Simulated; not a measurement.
# One crystal, many levels of theory: SnTe (puckered layers in the stacking of the orthorhombic crystal)

What gap does each level of theory give for SnTe (puckered layers in the stacking of the orthorhombic crystal), and in what time?

Program: an electronic-structure code. Level of theory: density functionals, hybrids and G0W0, plane waves, PAW. Results are calculated unless marked as measured.

## (1) Set-up

The cell holds 12 atoms: 6 Sn and 6 Te. Cell: a = 4.652 Å, b = 4.501 Å, c = 53.500 Å, α = 90.0°, β = 90.0°, γ = 90.0°. Regions: layer 1, 4 atoms (2 Sn and 2 Te); layer 2, 4 atoms (2 Sn and 2 Te); layer 3, 4 atoms (2 Sn and 2 Te). Vacuum lies along c.

The structure was relaxed with PBE-D3(BJ). At the settings of the band run the largest force is still 0.11 eV/Å. The runs that relaxed it are not among those shown. Spin-orbit coupling is left out unless a step names it. The Coulomb interaction is cut off across the vacuum.

The logs state that the PAW files were generated under PBE.

## (2) PBE on the 4×4×1 mesh

Levels along a band path and on the mesh show where this functional puts the band edges.

This step: DFT, PBE, plane waves, PAW; PAW set soft_1.

input.yaml

```yaml
crystal:
  lattice:
    - [4.6516617179, 0.0, 0.0]
    - [0.0, 4.5012609726, 0.0]
    - [0.0, 0.0, 53.5]
  atoms:
    - { symbol: Sn, position: [0.0794485047, 0.25, 0.3586322393] }
    - { symbol: Sn, position: [0.5790509245, 0.75, 0.4145226432] }
    - { symbol: Te, position: [0.5205384557, 0.75, 0.359492056] }
    - { symbol: Te, position: [0.0186134616, 0.25, 0.4131505321] }
    - { symbol: Sn, position: [0.9240220555, 0.75, 0.5292745012] }
    - { symbol: Sn, position: [0.4240220555, 0.25, 0.4707254988] }
    - { symbol: Te, position: [0.488326598, 0.25, 0.525615315] }
    - { symbol: Te, position: [0.988326598, 0.75, 0.474384685] }
    - { symbol: Sn, position: [0.0790509245, 0.25, 0.5854773568] }
    - { symbol: Sn, position: [0.5794485047, 0.75, 0.6413677607] }
    - { symbol: Te, position: [0.5186134616, 0.75, 0.5868494679] }
    - { symbol: Te, position: [0.0205384557, 0.25, 0.640507944] }
  periodic: [true, true, false]
kpoints:
  mp_grid: { grid: [4, 4, 1] }
  band_path:
    path: [[0, 0, 0], [0.5, 0, 0], [0.5, 0.5, 0], [0, 0.5, 0], [0, 0, 0]]
    npoints: 10
hamiltonian:
  xc: pbe
  pseudopotentials: { kind: paw, paw: { folder: soft_1 } }
scf:
  occupations: { method: fermi_dirac, width: 0.02 }
  n_extra_bands: 8
output:
  eigenvalues: true
  forces: true
  stress: true
  write_density: true
  write_potential: true
  elf: true
  volumetric_format: npy
```

On the command line:

```
$ dft run input.yaml --threads 3 --pin off --max-ram 92160MiB --backend cuda --events-out ev --progress --plain --runs-dir out --devices 1 --max-vram 13GiB
```

Numbers of over 12 decimals in the logs are rounded to 6 here.

The log of the run:

```text
scf.n_extra_bands = 8 over 90 filled bands (N_el = 180.0): the run solves 98 bands
GPUs: using 1 of 1 available (devices: 1).
Engine: dft, x86_64-unknown-linux-gnu
Pseudopotentials: kind: paw
Pseudopotential: Sn, paw, valence charge 14, recommended cutoff 420 eV (normal), soft_1/Sn.paw
Pseudopotential: Te, paw, valence charge 16, recommended cutoff 420 eV (normal), soft_1/Te.paw
Functional definition: PBE
  parameter kappa = 0.804
  parameter beta = 0.066725
  exchange = pbe_x(kappa = kappa, mu = beta*pi^2/3)
  correlation = pbe_c(beta = beta)
device memory: the entry about to start is reckoned to put 8.1 GiB on a device that reports 46.5 GiB free (of which the cap on the GPU budget leaves the run 13.0 GiB)
GPU FFT provider: cuFFT
GPU libraries: cuBLAS 13.8.2, cuFFT 12.4.0, cuSOLVER 12.3.4
Crystal: 12 atoms, lattice volume = 1120.201 Å³
Basis set: ecut = 420 eV, 21915 PW (Γ), exchange–correlation on 64×64×720 points (8 copies of the dense FFT grid, shifted against one another)
Bands: 98, of which v1, the nominal top of the filled ones, is band 90 counted from 1 (89 counted from 0)
Symmetry: 4 space group operations
Space group: Pmn21 (ITA 31), of the structure as read, at distance tolerance 1.0e-4 Å
k-points: 9 of 16 (time reversal used)
Non-local potential: Sn, projectors of the file, l = 0: 2, l = 1: 2, l = 2: 2, l = 3: 1
Non-local potential: Te, projectors of the file, l = 0: 2, l = 1: 2, l = 2: 2, l = 3: 1
PAW form: soft (Blöchl's): semilocal exchange-correlation on the pseudo side does not see the compensation charge
PAW one-centre angular grid: Sn, 590 points (default); XC on 64 Gauss nodes
PAW one-centre angular grid: Te, 590 points (default); XC on 64 Gauss nodes
Initial density: superposition of atomic densities (neutral atoms: chi_scale 0, normalization atom)
Initial wavefunctions: pseudopotential atomic-orbital guess
GPU buffer pool allocated for 368640 grid points (all kernels)
GPU transforms: local potential and band sums: pruned to the plane-wave sphere, on 32×32×360
Functional: x = pbe(κ = 0.804, μ = 0.219515), c = pbe(β = 0.066725)
iter 1 solved again at ethr=1.09e-3 eV; its pass at ethr=3.10e-3 eV (dr2=1.97e0 eV) is discarded
SCF iter   1: F=—  HF=-78029.430900 eV  |F-HF|=—  |Δ(HF+E_count)|=         —  Δρ=9.44e-3  dr2=1.97e0  ethr=1.09e-3  ⟨swp⟩=1.8  Hψ=6188  notcnv=0
preconditioner: auto → Resta (q_TF=auto, 2.012 Å⁻¹)  ε∞=2.6  [insulator: Δε(μ)=1.146 eV  Ē_g=6.901 eV  σ=0.020 eV  W_gap=1.00  n_scr=170 (ndim 8)  ℏωp=8.6 eV  f_vac=0.637  D(μ)=0.00/eV (n_scr^D=0)  ε∞_Penn≈2.6  vacuum switching on, ρ_ref=3.5e-3 e/Å³]
SCF iter   2: F=—  HF=-78029.042475 eV  |F-HF|=—  |Δ(HF+E_count)|=   3.88e-1  Δρ=4.65e-3  dr2=3.92e-1  ethr=1.09e-3  ⟨swp⟩=3.9  Hψ=1573  notcnv=0  defer=5
SCF iter   3: F=—  HF=-78029.091500 eV  |F-HF|=—  |Δ(HF+E_count)|=   4.90e-2  Δρ=2.56e-3  dr2=1.06e0  ethr=2.18e-4  ⟨swp⟩=4.4  Hψ=1577  notcnv=0  defer=25  recentre
SCF iter   4: F=—  HF=-78029.020642 eV  |F-HF|=—  |Δ(HF+E_count)|=   7.09e-2  Δρ=1.43e-3  dr2=5.79e-2  ethr=2.18e-4  ⟨swp⟩=4.3  Hψ=1473  notcnv=0  defer=20
SCF iter   5: F=—  HF=-78029.020639 eV  |F-HF|=—  |Δ(HF+E_count)|=   2.97e-6  Δρ=2.44e-4  dr2=1.05e-3  ethr=3.22e-5  ⟨swp⟩=3.3  Hψ=1403  notcnv=0  defer=20
SCF iter   6: F=—  HF=-78029.020850 eV  |F-HF|=—  |Δ(HF+E_count)|=   2.11e-4  Δρ=1.13e-4  dr2=1.71e-4  ethr=5.84e-7  ⟨swp⟩=3.0  Hψ=1804  notcnv=0  defer=20
SCF iter   7: F=—  HF=-78029.020674 eV  |F-HF|=—  |Δ(HF+E_count)|=   1.76e-4  Δρ=2.85e-5  dr2=1.25e-5  ethr=9.50e-8  ⟨swp⟩=3.0  Hψ=1642  notcnv=0  defer=20
SCF iter   8: F=—  HF=-78029.021935 eV  |F-HF|=—  |Δ(HF+E_count)|=   1.26e-3  Δρ=9.34e-6  dr2=1.80e-6  ethr=6.94e-9  ⟨swp⟩=3.0  Hψ=1844  notcnv=0  defer=20
SCF iter   9: F=—  HF=-78029.021935 eV  |F-HF|=—  |Δ(HF+E_count)|=   2.79e-7  Δρ=3.48e-6  dr2=3.57e-7  ethr=1.00e-9  ⟨swp⟩=3.0  Hψ=1941  notcnv=0  defer=20
SCF iter  10: F=-78029.021935 eV  HF=-78029.021935 eV  |F-HF|=3.03e-8  |Δ(HF+E_count)|=   3.41e-9  Δρ=1.25e-6  dr2=5.40e-8  ethr=5.56e-11  ⟨swp⟩=26.1  Hψ=10782  notcnv=0
SCF 1 converged in 10 iterations: F = -78029.021935 eV  dr2 = 5.40e-8
[...]
device memory: the entry about to start is reckoned to put 6.8 GiB on a device that reports 47.9 GiB free (of which the cap on the GPU budget leaves the run 13.0 GiB)
NSCF: frozen V_eff on 41 k-points
SCF converged after 10 iterations
Free energy (F): -78029.021935 eV
Harris-Foulkes:  -78029.021935 eV  (|F-HF|=3.03e-8)
Internal energy: -78029.021935 eV  (E = F + TS)
E sigma→0 (E₀):  -78029.021935 eV
Fermi energy:    -4.036643 eV
--- Per-component energies (eV) ---
  E_band       = -4529.200469
  E_kinetic    = 2027.889346
  E_local      = -1050162.742953  (includes V_loc(G=0)·N_el)
  E_nonlocal   = 1266.681664
  E_hartree    = 523867.937041
  E_xc         = -1485.895077
  E_vxc        = -1086.435144  (∫ρ·V_xc dr)
  E_paw        = -54239.212710  (= ΣΔE_a)
  E_vpaw       = -4310.538891  (= ΣTr[D̂ρ^β])
  E_aug_tail   = 0.002304  (compensation charges beyond the density's cutoff)
  E_ewald      = 500696.318452
  E_smearing   = -0.000000  (= −TS)
  E_closure    = 0.000000  (closes the sum)
  Σ components = -78029.021935   (vs F -78029.021935, Δ=0.00e0)
--- Forces (eV/Å), atoms counted from 1 ---
  atom   1  Sn    -0.01337477     0.00000000     0.02630028
  atom   2  Sn     0.00411569     0.00000000    -0.04511457
  atom   3  Te     0.00853631     0.00000000    -0.07350693
  atom   4  Te     0.00090932     0.00000000    -0.11297019
  atom   5  Sn    -0.00594612     0.00000000     0.00812423
  atom   6  Sn    -0.00594612     0.00000000    -0.00812423
  atom   7  Te     0.00575679     0.00000000    -0.01733004
  atom   8  Te     0.00575679     0.00000000     0.01733004
  atom   9  Sn     0.00411569     0.00000000     0.04511457
  atom  10  Sn    -0.01337477     0.00000000    -0.02630028
  atom  11  Te     0.00090932     0.00000000     0.11297019
  atom  12  Te     0.00853631     0.00000000     0.07350693
  max |Σ_I F_I| component: 5.53e-6 eV/Å
--- 2D stress c σ (N/m, compression-positive) ---
        1.356060       0.000000       0.000000
        0.000000       1.808478       0.000000
        0.000000       0.000000       0.000000
  P = ½ c Tr σ = 1.5823 N/m
--- Band table (eV; the first three rows and the last of 9) ---
  k-point 0: bands = [... 86 lower, -5.6627, -4.9905, -4.7490, -4.7124, -3.5609, -2.5998, -1.8042 (-1.8042°), -1.6973 (-1.6973°), ... 4 higher]
  k-point 1: bands = [... 86 lower, -5.0980, -5.0373, -4.8076, -4.7516, -3.3576, -2.9703, -2.5665, -2.4847, ... 4 higher]
  k-point 2: bands = [... 86 lower, -5.0235, -5.0235, -4.7687, -4.7687, -3.3337, -3.3337, -3.1301, -3.1301, ... 4 higher]
  k-point 8: bands = [... 86 lower, -5.7837, -5.7837, -5.6696, -5.6696, -1.9430, -1.9430, -1.8799, -1.8799, ... 4 higher]
  ° read free of the cell's end (the report's vacuum.weakly_bound_levels)
```

Elapsed: 20 s, on 1 × NVIDIA H100 80GB HBM3 (shared by 6 runs) with 3 threads of AMD EPYC 7R13 (Zen 3), shared host; peak memory 1.6 GiB.

The column dr2 measures how far the density is from self-consistency, as an energy; F and HF (Harris–Foulkes) agree once it is small.

Numbers from this step:

```
filled bands                    : 90
gap                             : 0.4832 eV
valence top at                  : k = (0.400, 0.000, 0.000)
conduction bottom at            : k = (0.150, 0.000, 0.000)
least direct gap                : 0.5250 eV
cell height                     : 53.5 Å
thickness between outer atoms   : 15.13 Å
ionisation potential (top face) : 4.101 eV
electron affinity (top face)    : 3.618 eV
```

Over mesh and path the gap is 0.483 eV, from k = (0.400, 0.000, 0.000) to k = (0.150, 0.000, 0.000). The least direct gap found is 0.525 eV, at k = (0.400, 0.000, 0.000). On the 4×4×1 mesh alone the same run gives 0.957 eV, so that mesh misses an edge of PBE: 0.957 − 0.483 = +0.474 eV.

## (3) PBE+SOC on the 4×4×1 mesh

This run has two-component orbitals with spin-orbit coupling.

This step: DFT, PBE with spin-orbit coupling, plane waves, PAW; PAW set soft_1.

input.yaml, as its differences from that of step 2:

```diff
@@ -22,10 +22,19 @@
   band_path:
-    path: [[0, 0, 0], [0.5, 0, 0], [0.5, 0.5, 0], [0, 0.5, 0], [0, 0, 0]]
-    npoints: 10
+    path:
+      - [0.0, 0.0, 0.0]
+      - [0.5, 0.0, 0.0]
+      - [0.5, 0.5, 0.0]
+      - [0.0, 0.5, 0.0]
+      - [0.4, 0.0, 0.0]
+      - [0.15, 0.0, 0.0]
+    npoints: 1
 hamiltonian:
   xc: pbe
-  pseudopotentials: { kind: paw, paw: { folder: soft_1 } }
+  pseudopotentials: { kind: paw_fr, paw: { folder: soft_1 } }
 scf:
   occupations: { method: fermi_dirac, width: 0.02 }
-  n_extra_bands: 8
+  n_extra_bands: 16
+magnetization:
+  noncollinear: true
+  spin_orbit: true
 output:
@@ -34,5 +43 @@
   stress: true
-  write_density: true
-  write_potential: true
-  elf: true
-  volumetric_format: npy
```

The log of the run:

```text
[...]
GPUs: using 1 of 1 available (devices: 1).
[...]
non-collinear run that drives no moment, with spin-orbit: no starting moment large enough to seed its density (crystal.atoms[].spin), no starting occupations that ask for one, no magnetisation constraint and no magnetic field, so the semilocal B_xc is pinned to zero
[...]
GPU FFT provider: cuFFT
GPU libraries: cuBLAS 13.8.2, cuFFT 12.4.0, cuSOLVER 12.3.4
Crystal: 12 atoms, lattice volume = 1120.201 Å³
Basis set: ecut = 420 eV, 21915 PW (Γ), exchange–correlation on 64×64×720 points (8 copies of the dense FFT grid, shifted against one another)
Bands: 196, of which v1, the nominal top of the filled ones, is band 180 counted from 1 (179 counted from 0)
Symmetry: 4 space group operations + 4 with time reversal
[...]
k-points: 9 of 16 (time reversal used)
[...]
atom  10  Sn     0.00125747     0.00000000    -0.01897318
  atom  11  Te    -0.01058529     0.00000000     0.10001216
  atom  12  Te    -0.00580906     0.00000000     0.08980449
  max |Σ_I F_I| component: 3.51e-6 eV/Å
--- 2D stress c σ (N/m, compression-positive) ---
        1.430047       0.000000       0.000000
        0.000000       1.861685       0.000000
        0.000000       0.000000       0.000000
  P = ½ c Tr σ = 1.6459 N/m
--- Band table (eV; the first three rows and the last of 9) ---
  k-point 0: bands = [... 176 lower, -4.6864, -4.6864, -4.6266, -4.6266, -3.5698, -3.5698, -2.6389, -2.6389, ... 12 higher]
  k-point 1: bands = [... 176 lower, -4.7475, -4.6958, -4.6744, -4.6387, -3.4156, -3.4076, -3.0020, -2.9797, ... 12 higher]
  k-point 2: bands = [... 176 lower, -4.7539, -4.7539, -4.7215, -4.7215, -3.3933, -3.3933, -3.3651, -3.3651, ... 12 higher]
  k-point 8: bands = [... 176 lower, -5.6688, -5.6688, -5.6437, -5.6437, -1.9860, -1.9860, -1.9455, -1.9455, ... 12 higher]
  ° read free of the cell's end (the report's vacuum.weakly_bound_levels)
[key lines of the parts left out:]
SCF converged after 11 iterations
Magnetization: |M| = 0.0000 μB,  M = (+0.0000, +0.0000, +0.0000) μB
Free energy (F): -78058.120818 eV
Fermi energy:    -4.037800 eV
```

It took 17 s on 1 × NVIDIA H100 80GB HBM3 (shared by 6 runs) with 3 threads; peak memory 2.1 GiB.

This step gave:

```yaml
gap: 0.4157 eV
valence_top_at: k = (0.400, 0.000, 0.000)
conduction_bottom_at: k = (0.150, 0.000, 0.000)
least_direct_gap: 0.4183 eV
cell_height: 53.5 Å
thickness_between_outer_atoms: 15.13 Å
ionisation_potential_top_face: 4.058 eV
electron_affinity_top_face: 3.642 eV
```

Over mesh and listed points the gap is 0.416 eV, from k = (0.400, 0.000, 0.000) to k = (0.150, 0.000, 0.000). The least direct gap found is 0.418 eV, at k = (0.400, 0.000, 0.000). On the 4×4×1 mesh alone the same run gives 0.902 eV, so that mesh misses an edge of PBE+SOC: 0.902 − 0.416 = +0.486 eV. PBE+SOC against PBE: 0.416 − 0.483 = −0.067 eV, with the same mesh, set of files (read in its fully relativistic form for the spin-orbit run) and cutoff, and both edges at the same k points. The spin-orbit run sees mesh and listed points alone, so its gap is an upper bound: the coupling can move an edge off these points, the more so as this crystal has no centre of inversion, and the change over the zone, its sign included where it is small, is not known.

## (4) HSE06 on the 4×4×1 mesh

HSE06 mixes in a quarter of exact exchange at short range.

This step: DFT, HSE06, plane waves, PAW; PAW set soft_1.

input.yaml, as its differences from that of step 3:

```diff
@@ -31,13 +31,8 @@
 hamiltonian:
-  xc: pbe
-  pseudopotentials: { kind: paw_fr, paw: { folder: soft_1 } }
+  xc: hse06
+  pseudopotentials: { kind: paw, paw: { folder: soft_1 } }
 scf:
-  occupations: { method: fermi_dirac, width: 0.02 }
-  n_extra_bands: 16
-magnetization:
-  noncollinear: true
-  spin_orbit: true
+  occupations: { method: fixed }
+  n_extra_bands: 8
 output:
   eigenvalues: true
-  forces: true
-  stress: true
```

The log of the run:

```text
[...]
GPUs: using 1 of 1 available (devices: 1).
[...]
davidson cushion auto → on  (no smearing: the cushion is to keep the highest requested band from converging to the state above it; pin scf.eigensolver.cushion to override)
[...]
GPU FFT provider: cuFFT
GPU libraries: cuBLAS 13.8.2, cuFFT 12.4.0, cuSOLVER 12.3.4
Crystal: 12 atoms, lattice volume = 1120.201 Å³
Basis set: ecut = 420 eV, 21915 PW (Γ)
[...]
k-point 0: bands = [... 86 lower, -6.1221, -5.3395, -5.1175, -5.0665, -3.4527, -2.3982, -1.6163, -1.5014, ... 4 higher]
  k-point 1: bands = [... 86 lower, -5.4670, -5.3447, -5.1120, -5.0630, -3.2037, -2.8169, -2.3791, -2.2766, ... 4 higher]
  k-point 2: bands = [... 86 lower, -5.3136, -5.3136, -5.0461, -5.0461, -3.2160, -3.2160, -2.9954, -2.9954, ... 4 higher]
  k-point 8: bands = [... 86 lower, -6.2587, -6.2587, -6.1279, -6.1279, -1.7082, -1.7082, -1.6230, -1.6230, ... 4 higher]
  the weakly bound empty levels are not read free of the cell's end (exact_exchange)
[key lines of the parts left out:]
Free energy (F): -78080.117028 eV
Fermi energy:    -4.715697 eV
```

The job ended after 1.9 min (1 × NVIDIA H100 80GB HBM3 (shared by 6 runs) with 3 threads; peak memory 3.1 GiB).

Numbers from this step:

```
gap                             : 0.8079 eV
valence top at                  : k = (0.400, 0.000, 0.000)
conduction bottom at            : k = (0.150, 0.000, 0.000)
least direct gap                : 0.8144 eV
ionisation potential (top face) : 4.300 eV
electron affinity (top face)    : 3.493 eV
exact-exchange fraction         : 0.25
```

Over mesh and listed points the gap is 0.808 eV, from k = (0.400, 0.000, 0.000) to k = (0.150, 0.000, 0.000). The least direct gap found is 0.814 eV, at k = (0.400, 0.000, 0.000). On the 4×4×1 mesh alone the same run gives 1.263 eV, so that mesh misses an edge of HSE06: 1.263 − 0.808 = +0.455 eV. HSE06 against PBE: 0.808 − 0.483 = +0.325 eV, with the same mesh, files and cutoff, and both edges at the same k points.

(Part 1 of 2 ends here.)

[Paths, hosts, dates, memory and timing lines, banners, echoed tables and standing remarks are left out of the program output.]

[Logs are printed without paths, hosts, clocks, repeated set-up lines and the standing remarks that a program may print on its own settings, such as how far it seeks lower states.]

[Runs of the session that timed out or met a known fault of the program may be left out.]

[Cells called generated may have been cut or substituted from an entry of the Crystallography Open Database or the Materials Project.]

[Hosts, paths, dates, database ids (printed as entryN), source tags and the programs' standing remarks are cut or masked in the printed files.]
